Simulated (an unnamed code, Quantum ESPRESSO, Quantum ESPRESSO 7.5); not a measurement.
# 2H-TiCl2, 1 layer in a field-effect set-up

Aim: where the induced charge goes and how the bands change when 2H-TiCl2, 1 layer is doped by a gate.

Program: Quantum ESPRESSO 7.5. Level of theory: plane-wave DFT, PBEsol, GBRV ultrasoft pseudopotentials (geometry by the unnamed code with PAW datasets; geometry under PBE). Results are calculated unless marked as measured.

## (1) Set-up

The cell holds 3 atoms: 2 Cl and 1 Ti. Cell: a = 3.377 Å, b = 3.377 Å, c = 25.319 Å, α = 90.0°, β = 90.0°, γ = 120.0°. It derives from TiCl2. Vacuum lies along c.

This sheet is a model structure: its symmetry is held, and its stability is not tested here.

This run has no spin polarisation, although Ti can carry a moment. A spin-polarised state was not tried and may lie lower.

## (2) Geometry from the unnamed code

A relaxation in the unnamed code fixes the structure of this slab for the runs on it.

The input, input.yaml:

```yaml
crystal:
  lattice:
    - [3.37656, 0.0, 0.0]
    - [-1.68828, 2.9241867374, 0.0]
    - [0.0, 0.0, 25.3185624531]
  atoms:
    - { symbol: Cl, position: [0.3333333333, 0.6666666667, 0.4344638453] }
    - { symbol: Ti, position: [0.0, 0.0, 0.5] }
    - { symbol: Cl, position: [0.3333333333, 0.6666666667, 0.5655361547] }
kpoints:
  mp_grid: { grid: [12, 12, 1] }
hamiltonian:
  xc: pbe
scf:
  occupations: { method: fermi_dirac, width: 0.05 }
  convergence: { dr2_threshold: 1.0e-08 }
efield:
  axis: 3
  dipole_correction: true
  ramp_position: 0.97
  ramp_width: 0.04
relax:
  f_tol: 0.01
  cell: { fix: [c, alpha, beta] }
output:
  write_potential: true
  write_density: true
  volumetric_format: npy
```

Started as:

```bash
> dft run input.yaml --threads 4 --pin off --max-ram 8192MiB --backend cpu --events-out ev --progress --plain --runs-dir out
```

Numbers of over 12 decimals in the logs are rounded to 6 here.

Output:

```text
Warning: relax.cell: scf.convergence.dr2_threshold = 1e-8 eV is looser than the 3e-10 eV advised for a relaxation that steers and ends on the stress (1e-10 eV for each atom of the cell: 3). What an SCF threshold leaves in a stress goes as its square root, and in the free energy as the threshold itself, and one threshold admits the most on a small cell: [figures from the program's tests cut] Set scf.convergence.dr2_threshold to 3e-10 eV or tighter. The threshold is an SCF's pass mark: one that does not reach it within its budget of iterations ends unconverged, or closes short of it on a stop that the run arms, and scf.convergence.dr2_threshold's page says what that costs each kind of run
Engine: dft, aarch64-unknown-linux-gnu
Pseudopotentials: kind: paw
Pseudopotential: Cl, paw, valence charge 7, recommended cutoff 420 eV (normal), Cl.paw
Pseudopotential: Ti, paw, valence charge 12, recommended cutoff 420 eV (normal), Ti.paw
Functional definition: PBE
  parameter kappa = 0.804
  parameter beta = 0.066725
  exchange = pbe_x(kappa = kappa, mu = beta*pi^2/3)
  correlation = pbe_c(beta = beta)
Crystal: 3 atoms, lattice volume = 249.988 Å³
Basis set: ecut = 420 eV, 4921 PW (Γ), exchange–correlation on 48×48×360 points (8 copies of the dense FFT grid, shifted against one another)
Bands: 17, of which v1, the nominal top of the filled ones, is band 13 counted from 1 (12 counted from 0)
Symmetry: 6 space group operations
k-points: 19 of 144 (time reversal used)
Non-local potential: Cl, projectors of the file, l = 0: 2, l = 1: 2, l = 2: 2
Non-local potential: Ti, projectors of the file, l = 0: 3, l = 1: 2, l = 2: 3, l = 3: 1
PAW form: soft (Blöchl's): semilocal exchange-correlation on the pseudo side does not see the compensation charge
PAW one-centre angular grid: Cl, 110 points (default); XC on 64 Gauss nodes
PAW one-centre angular grid: Ti, 590 points (default); XC on 64 Gauss nodes
Initial density: superposition of atomic densities (neutral atoms: chi_scale 0, normalization atom), corrected by the library's trained network
Initial wavefunctions: pseudopotential atomic-orbital guess
Functional: x = pbe(κ = 0.804, μ = 0.219515), c = pbe(β = 0.066725)
SCF iter   1: F=—  HF=-4663.092706 eV  |F-HF|=—  |Δ(HF+E_count)|=         —  Δρ=2.12e-3  dr2=8.68e-3  ethr=1.77e-3  p=0.000 e·Å  D=2.94e-6 V/Å  ΔV_dip=-0.00 eV  dr2_dipole=4.83e-9  V_vac-E_F(+/−)=4.29/4.29 eV  ⟨swp⟩=8.0  Hψ=1993  notcnv=0
efield: sawtooth ramp at fractional position 0.9700 (set: `efield.ramp_position`, or a place that a band, a saddle search or an elastic batch's reference lends), width 0.0400; the density the first Hamiltonian is built on has a dipole p = 0.000 e·Å; the dipole correction subtracts the counter field D = 2.94e-6 V/Å, which shifts the + side's vacuum level by -0.00 eV against the − side's; the planar-averaged density in the ramp window peaks in size at 4.1e-6 e/Å³
preconditioner: auto → none  [insulator: Δε(μ)=0.781 eV  Ē_g=8.479 eV  σ=0.050 eV  W_gap=1.00  n_scr=14 (ndim 8)  ℏωp=10.0 eV  f_vac=0.729  D(μ)=0.00/eV (n_scr^D=0)  ε∞_Penn≈2.4]
SCF iter   2: F=—  HF=-4663.096314 eV  |F-HF|=—  |Δ(HF+E_count)|=   3.61e-3  Δρ=1.37e-3  dr2=7.70e-3  ethr=3.34e-5  p=-0.000 e·Å  D=-3.89e-5 V/Å  ΔV_dip=0.00 eV  dr2_dipole=3.30e-8  V_vac-E_F(+/−)=4.13/4.13 eV  ⟨swp⟩=2.0  Hψ=652  notcnv=0
SCF iter   3: F=—  HF=-4663.096202 eV  |F-HF|=—  |Δ(HF+E_count)|=   1.12e-4  Δρ=9.46e-4  dr2=3.16e-3  ethr=2.96e-5  p=0.000 e·Å  D=2.75e-5 V/Å  ΔV_dip=-0.00 eV  dr2_dipole=2.11e-8  V_vac-E_F(+/−)=4.26/4.26 eV  ⟨swp⟩=2.0  Hψ=532  notcnv=0
SCF iter   4: F=—  HF=-4663.096286 eV  |F-HF|=—  |Δ(HF+E_count)|=   8.40e-5  Δρ=4.28e-4  dr2=4.69e-4  ethr=1.22e-5  p=-0.000 e·Å  D=-3.71e-6 V/Å  ΔV_dip=0.00 eV  dr2_dipole=4.60e-10  V_vac-E_F(+/−)=4.22/4.22 eV  ⟨swp⟩=2.0  Hψ=342  notcnv=0
SCF iter   5: F=—  HF=-4663.096485 eV  |F-HF|=—  |Δ(HF+E_count)|=   1.99e-4  Δρ=1.13e-4  dr2=2.04e-5  ethr=1.80e-6  p=0.000 e·Å  D=4.43e-5 V/Å  ΔV_dip=-0.00 eV  dr2_dipole=5.01e-8  V_vac-E_F(+/−)=4.19/4.19 eV  ⟨swp⟩=2.0  Hψ=453  notcnv=0
SCF iter   6: F=—  HF=-4663.096494 eV  |F-HF|=—  |Δ(HF+E_count)|=   9.03e-6  Δρ=2.47e-5  dr2=1.27e-6  ethr=7.84e-8  p=-0.000 e·Å  D=-6.52e-5 V/Å  ΔV_dip=0.00 eV  dr2_dipole=1.12e-7  V_vac-E_F(+/−)=4.19/4.19 eV  ⟨swp⟩=2.2  Hψ=521  notcnv=0
SCF iter   7: F=—  HF=-4663.096446 eV  |F-HF|=—  |Δ(HF+E_count)|=   4.74e-5  Δρ=1.29e-5  dr2=1.78e-6  ethr=4.89e-9  p=0.000 e·Å  D=1.18e-4 V/Å  ΔV_dip=-0.00 eV  dr2_dipole=3.59e-7  V_vac-E_F(+/−)=4.19/4.19 eV  ⟨swp⟩=2.1  Hψ=536  notcnv=0
SCF iter   8: F=—  HF=-4663.096446 eV  |F-HF|=—  |Δ(HF+E_count)|=   2.34e-7  Δρ=3.08e-6  dr2=1.81e-8  ethr=4.89e-9  p=0.000 e·Å  D=6.67e-6 V/Å  ΔV_dip=-0.00 eV  dr2_dipole=7.16e-10  V_vac-E_F(+/−)=4.19/4.19 eV  ⟨swp⟩=2.0  Hψ=430  notcnv=0
SCF iter   9: F=-4663.096446 eV  HF=-4663.096446 eV  |F-HF|=1.09e-8  |Δ(HF+E_count)|=   8.80e-9  Δρ=7.93e-7  dr2=9.70e-10  ethr=3.85e-11  p=0.000 e·Å  D=1.62e-6 V/Å  ΔV_dip=-0.00 eV  dr2_dipole=4.39e-11  V_vac-E_F(+/−)=4.19/4.19 eV  ⟨swp⟩=9.3  Hψ=2147  notcnv=0
SCF 1 converged in 9 iterations: F = -4663.096446 eV  dr2 = 9.70e-10
  greatest PAW one-centre occupation: 0.999 electrons in one spin orbital (limit 2), on the Ti atom at site 1 (counted from 0), in its partial waves of l = 0
relax step   1: F+E_penalty+E_count = -4663.09644615 eV  Δ(F+E_penalty+E_count) = +0.000e0 eV  max|allowed force component| = 8.830e-1 eV/Å  Δτ_max = 0.0000 Å  P = -1.624 GPa  Ω = 249.988 Å³  fix = [c, alpha, beta]  reactions: c -1.878 GPa  (9 SCF iters, accepted)
Crystal: 3 atoms, lattice volume = 242.560 Å³
Basis set: ecut = 420 eV, 4813 PW (Γ), exchange–correlation on 48×48×360 points (8 copies of the dense FFT grid, shifted against one another)
Initial density: handed on by an earlier stage of this run
Initial wavefunctions: those handed on with the density
iter 1 solved again at ethr=6.93e-4 eV; its pass at ethr=3.10e-3 eV (dr2=1.80e-1 eV) is discarded
SCF iter   1: F=—  HF=-4663.261093 eV  |F-HF|=—  |Δ(HF+E_count)|=         —  Δρ=5.39e-3  dr2=1.88e-1  ethr=6.93e-4  p=0.000 e·Å  D=2.01e-6 V/Å  ΔV_dip=-0.00 eV  dr2_dipole=3.82e-12  V_vac-E_F(+/−)=4.24/4.24 eV  ⟨swp⟩=1.1  Hψ=2257  notcnv=0
[...]
SCF iter   2: F=—  HF=-4663.242189 eV  |F-HF|=—  |Δ(HF+E_count)|=   1.11e-3  Δρ=5.64e-4  dr2=5.23e-4  ethr=1.81e-5  p=-0.000 e·Å  D=-1.74e-6 V/Å  ΔV_dip=0.00 eV  dr2_dipole=1.23e-10  V_vac-E_F(+/−)=3.85/3.85 eV  ⟨swp⟩=2.2  Hψ=548  notcnv=0
SCF iter   3: F=—  HF=-4663.242097 eV  |F-HF|=—  |Δ(HF+E_count)|=   9.17e-5  Δρ=2.69e-4  dr2=8.72e-5  ethr=2.01e-6  p=0.000 e·Å  D=4.13e-6 V/Å  ΔV_dip=-0.00 eV  dr2_dipole=3.23e-10  V_vac-E_F(+/−)=3.86/3.86 eV  ⟨swp⟩=2.0  Hψ=456  notcnv=0
SCF iter   4: F=—  HF=-4663.242118 eV  |F-HF|=—  |Δ(HF+E_count)|=   2.11e-5  Δρ=2.12e-4  dr2=2.00e-4  ethr=3.36e-7  p=-0.000 e·Å  D=-1.43e-5 V/Å  ΔV_dip=0.00 eV  dr2_dipole=5.51e-9  V_vac-E_F(+/−)=3.84/3.84 eV  ⟨swp⟩=2.1  Hψ=553  notcnv=0
SCF iter   5: F=—  HF=-4663.242086 eV  |F-HF|=—  |Δ(HF+E_count)|=   3.21e-5  Δρ=4.74e-5  dr2=6.04e-6  ethr=3.36e-7  p=0.000 e·Å  D=1.67e-6 V/Å  ΔV_dip=-0.00 eV  dr2_dipole=3.25e-11  V_vac-E_F(+/−)=3.84/3.84 eV  ⟨swp⟩=2.0  Hψ=450  notcnv=0
SCF iter   6: F=—  HF=-4663.242036 eV  |F-HF|=—  |Δ(HF+E_count)|=   4.94e-5  Δρ=9.40e-6  dr2=3.04e-7  ethr=2.32e-8  p=-0.000 e·Å  D=-1.40e-5 V/Å  ΔV_dip=0.00 eV  dr2_dipole=5.13e-9  V_vac-E_F(+/−)=3.85/3.85 eV  ⟨swp⟩=2.3  Hψ=488  notcnv=0
SCF iter   7: F=—  HF=-4663.242037 eV  |F-HF|=—  |Δ(HF+E_count)|=   4.55e-8  Δρ=3.63e-6  dr2=1.96e-7  ethr=1.17e-9  p=0.000 e·Å  D=4.02e-5 V/Å  ΔV_dip=-0.00 eV  dr2_dipole=3.94e-8  V_vac-E_F(+/−)=3.85/3.85 eV  ⟨swp⟩=2.2  Hψ=538  notcnv=0
SCF iter   8: F=-4663.242036 eV  HF=-4663.242036 eV  |F-HF|=4.38e-9  |Δ(HF+E_count)|=   3.54e-8  Δρ=1.20e-6  dr2=5.08e-9  ethr=3.85e-11  p=-0.000 e·Å  D=-4.43e-6 V/Å  ΔV_dip=0.00 eV  dr2_dipole=6.41e-10  V_vac-E_F(+/−)=3.85/3.85 eV  ⟨swp⟩=8.3  Hψ=2367  notcnv=0
SCF 3 converged in 8 iterations: F = -4663.242036 eV  dr2 = 5.08e-9
relax step   3: F+E_penalty+E_count = -4663.24203647 eV  Δ(F+E_penalty+E_count) = -1.626e-2 eV  max|allowed force component| = 7.262e-3 eV/Å  Δτ_max = 0.0329 Å  P = -0.005 GPa  Ω = 235.427 Å³  energy of the carried Pulay correction = +1.453e-4 eV  fix = [c, alpha, beta]  reactions: c -0.016 GPa  (8 SCF iters, accepted)
Initial wavefunctions: pseudopotential atomic-orbital guess (no wavefunctions were taken with the density)
iter 1 solved again at ethr=1.16e-6 eV; its pass at ethr=3.10e-3 eV (dr2=3.02e-4 eV) is discarded
SCF iter   1: F=—  HF=-4663.241915 eV  |F-HF|=—  |Δ(HF+E_count)|=         —  Δρ=2.09e-5  dr2=1.32e-7  ethr=1.16e-6  p=-0.000 e·Å  D=-4.43e-6 V/Å  ΔV_dip=0.00 eV  dr2_dipole=6.38e-10  V_vac-E_F(+/−)=3.85/3.85 eV  ⟨swp⟩=3.6  Hψ=3065  notcnv=0
efield: sawtooth ramp at fractional position 0.9700 (set: `efield.ramp_position`, or a place that a band, a saddle search or an elastic batch's reference lends), width 0.0400; the density the first Hamiltonian is built on has a dipole p = -0.000 e·Å; the dipole correction subtracts the counter field D = -4.43e-6 V/Å, which shifts the + side's vacuum level by +0.00 eV against the − side's; the planar-averaged density in the ramp window peaks in size at 1.2e-6 e/Å³
eigensolver tolerance schedule: the retry pair's looser diagonalisation over-reported the residual by 2281.33 of it (diagonalisation noise at 5.84 of the residual, at the tolerance the schedule requests for it); recorded, not acted on — ethr = c·dr2/N_el stays at c = 1.0e-1
preconditioner: auto → none  [insulator: Δε(μ)=0.935 eV  Ē_g=9.091 eV  σ=0.050 eV  W_gap=1.00  n_scr=14 (ndim 8)  ℏωp=10.3 eV  f_vac=0.735  D(μ)=0.00/eV (n_scr^D=0)  ε∞_Penn≈2.3]
SCF iter   2: F=—  HF=-4663.241844 eV  |F-HF|=—  |Δ(HF+E_count)|=   7.06e-5  Δρ=1.03e-5  dr2=5.50e-8  ethr=5.08e-10  p=0.000 e·Å  D=1.12e-5 V/Å  ΔV_dip=-0.00 eV  dr2_dipole=2.86e-9  V_vac-E_F(+/−)=3.85/3.85 eV  ⟨swp⟩=3.7  Hψ=761  notcnv=0
SCF iter   3: F=—  HF=-4663.241844 eV  |F-HF|=—  |Δ(HF+E_count)|=   7.71e-8  Δρ=5.38e-6  dr2=2.03e-7  ethr=2.11e-10  p=-0.000 e·Å  D=-3.42e-5 V/Å  ΔV_dip=0.00 eV  dr2_dipole=3.02e-8  V_vac-E_F(+/−)=3.85/3.85 eV  ⟨swp⟩=2.6  Hψ=600  notcnv=0  recentre
SCF iter   4: F=-4663.241844 eV  HF=-4663.241844 eV  |F-HF|=2.57e-9  |Δ(HF+E_count)|=   3.08e-8  Δρ=1.34e-6  dr2=3.88e-9  ethr=3.85e-11  p=0.000 e·Å  D=5.25e-6 V/Å  ΔV_dip=-0.00 eV  dr2_dipole=5.79e-10  V_vac-E_F(+/−)=3.85/3.85 eV  ⟨swp⟩=8.6  Hψ=2488  notcnv=0
SCF 4 converged in 4 iterations: F = -4663.241844 eV  dr2 = 3.88e-9
relax step   4: F+E_penalty+E_count = -4663.24184404 eV  Δ(F+E_penalty+E_count) = +1.924e-4 eV  max|allowed force component| = 7.115e-3 eV/Å  Δτ_max = 0.0000 Å  P = -0.003 GPa  Ω = 235.427 Å³  fix = [c, alpha, beta]  reactions: c -0.015 GPa  stress off target by 2.65e-3 GPa on what of the cell is left free  SCF on the basis re-selected at this cell (its energy is not comparable with the rows above)  (4 SCF iters)
basis re-selected at this cell: Δ(F+E_penalty+E_count) = +1.924e-4 eV, ΔP = +0.001 GPa vs the last step (what re-selecting the basis moved, of the pressure what is left beyond the Pulay correction that the steps carried, after the strain that the cell walked since its last selection, with what the two solves' SCF thresholds leave and, on support functions, any second-order correction that the steps lacked; it is no m [...]
SCF converged after 4 iterations
Free energy (F): -4663.241844 eV
Harris-Foulkes:  -4663.241844 eV  (|F-HF|=2.57e-9)
Internal energy: -4663.241834 eV  (E = F + TS)
E sigma→0 (E₀):  -4663.241839 eV
Entropy (-TS):   -0.000010 eV (-0.003 meV/atom)
Fermi energy:    -0.638368 eV
Dipole field:    D = -0.000025 V/Å  (p = -0.000032 e·Å, saw-weighted, corrected)
Work function:   Φ+ = 3.8467 eV   Φ− = 3.8460 eV
Levels:          The Fermi level and band energies are counted from a zero that moves with the ramp; work functions are not
--- Per-component energies (eV) ---
  E_band       = -479.052591
  E_kinetic    = 596.322298
  E_local      = -20342.943915  (includes V_loc(G=0)·N_el)
  E_nonlocal   = 65.821830
  E_hartree    = 9866.769731
  E_xc         = -312.407573
  E_vxc        = -367.066545  (∫ρ·V_xc dr)
  E_paw        = -2366.358126  (= ΣΔE_a)
  E_vpaw       = -164.724568  (= ΣTr[D̂ρ^β])
  E_aug_tail   = 0.000298  (compensation charges beyond the density's cutoff)
  E_efield     = 0.000000  (sawtooth field / dipole correction)
  E_vefield    = 0.000162  (∫n·V_field dr)
  E_ewald      = 7829.553623
  E_smearing   = -0.000010  (= −TS)
  E_closure    = 0.000000  (closes the sum)
  Σ components = -4663.241844   (vs F -4663.241844, Δ=0.00e0)
--- Forces (eV/Å), atoms counted from 1 ---
  atom   1  Cl    -0.00000000    -0.00000000     0.00712135
  atom   2  Ti     0.00000000     0.00000000    -0.00001792
  atom   3  Cl    -0.00000000    -0.00000000    -0.00708410
  max |Σ_I F_I| component: 1.93e-5 eV/Å
--- Stress (GPa, compression-positive) ---
        0.002654       0.000000      -0.000000
        0.000000       0.002654       0.000000
       -0.000000       0.000000      -0.015252
  P = ⅓ Tr σ = -0.0033 GPa (-0.033 kbar)
--- Band table (eV; the first three rows and the last of 19) ---
  k-point 0: bands = [... 9 lower, -5.1488, -4.7646, -4.7646, -1.2386, -0.0414, -0.0414, 0.2288, 0.2288]
  k-point 1: bands = [... 9 lower, -5.1566, -4.9667, -4.8559, -1.2679, -0.0782, -0.0196, 0.2199, 0.3145]
  k-point 2: bands = [... 9 lower, -5.3910, -5.1821, -5.0868, -1.3995, -0.0761, 0.0616, 0.2738, 0.5223]
  k-point 18: bands = [... 9 lower, -6.9609, -6.6891, -5.6076, -1.0532, 0.1585, 0.7636, 1.0212, 1.4074]
--- Relaxed structure (3 steps of the walk, 3 accepted, 1 SCFs on fresh bases) ---
  F+E_penalty+E_count = -4663.24184404 eV   max|allowed force component| = 7.115e-3 eV/Å   (the final SCF, on the basis selected at the relaxed cell)
  cell:  # Å, volume = 235.4268 Å³
    - [3.276749, 0.0, 0]
    - [-1.638374, 2.837747, 0]
    - [0, 0, 25.3185624531]
  atoms:
    - { symbol: Cl, position: [0.333333, 0.666667, 0.437464] }
    - { symbol: Ti, position: [0, -2.878355989888597e-17, 0.500000] }
    - { symbol: Cl, position: [0.333333, 0.666667, 0.562536] }
```

Run time: 6.5 s. Hardware: 4 threads of Arm Neoverse V2, shared host; peak memory 0.5 GiB.

The steps of the relaxation:

```tsv
step	energy less that of the first step (eV)	largest force component (eV/Å)	pressure (GPa)	volume (Å³)
1	0.0000	0.8830	-1.62	249.99
2	-0.1293	0.1971	-0.16	242.56
3	-0.1456	0.0073	0.00	235.43
4*	-0.1454	0.0071	0.00	235.43
```

Relaxation steps marked * repeat the geometry before them on a plane-wave basis chosen anew for their cell, so energy and pressure can jump there.

```tsv
cell as run	before	after	change
a (Å)	3.377	3.277	-3.0 %
b (Å)	3.377	3.277	-3.0 %
```

The atoms that moved most (Å, along periodic axes as changes of fractional coordinates times the final cell, across vacuum about the mean position):

```tsv
atom	dx	dy	dz	length
Cl1	0.000	0.000	0.076	0.076
Cl3	0.000	0.000	-0.076	0.076
```

The relaxed structure:

```xyz
3
Lattice="3.2767 0.0000 0.0000 -1.6384 2.8377 0.0000 0.0000 0.0000 25.3186" Properties=species:S:1:pos:R:3
Cl    0.0000    1.8918   11.0760
Ti    0.0000    0.0000   12.6593
Cl    0.0000    1.8918   14.2426
```

Read from the output:

| Property | Result |
| --- | --- |
| free energy | -4663.2418 eV |
| Fermi energy | -0.6384 eV |
| gap by band count | 0.9355 eV |
| symmetry operations | 6 |
| dipole along the normal | -3.20e-5 e·Å |
| vacuum level at the upper face over a Fermi level inside the gap | 3.847 eV |
| vacuum level at the lower face over a Fermi level inside the gap | 3.846 eV |

(Continued in part 2 of 7.)

[Logs are printed without paths, hosts, clocks, repeated set-up lines and the standing remarks that a program may print on its own settings, such as how far it seeks lower states.]

[Hosts, paths, dates, database ids (printed as entryN), source tags and the programs' standing remarks are cut or masked in the printed files.]

[Maps of the electrostatic potential energy from the unnamed code leave out the sawtooth potential of an applied field or a dipole correction, so their vacuum need not be flat; planar profiles and work functions include it.]
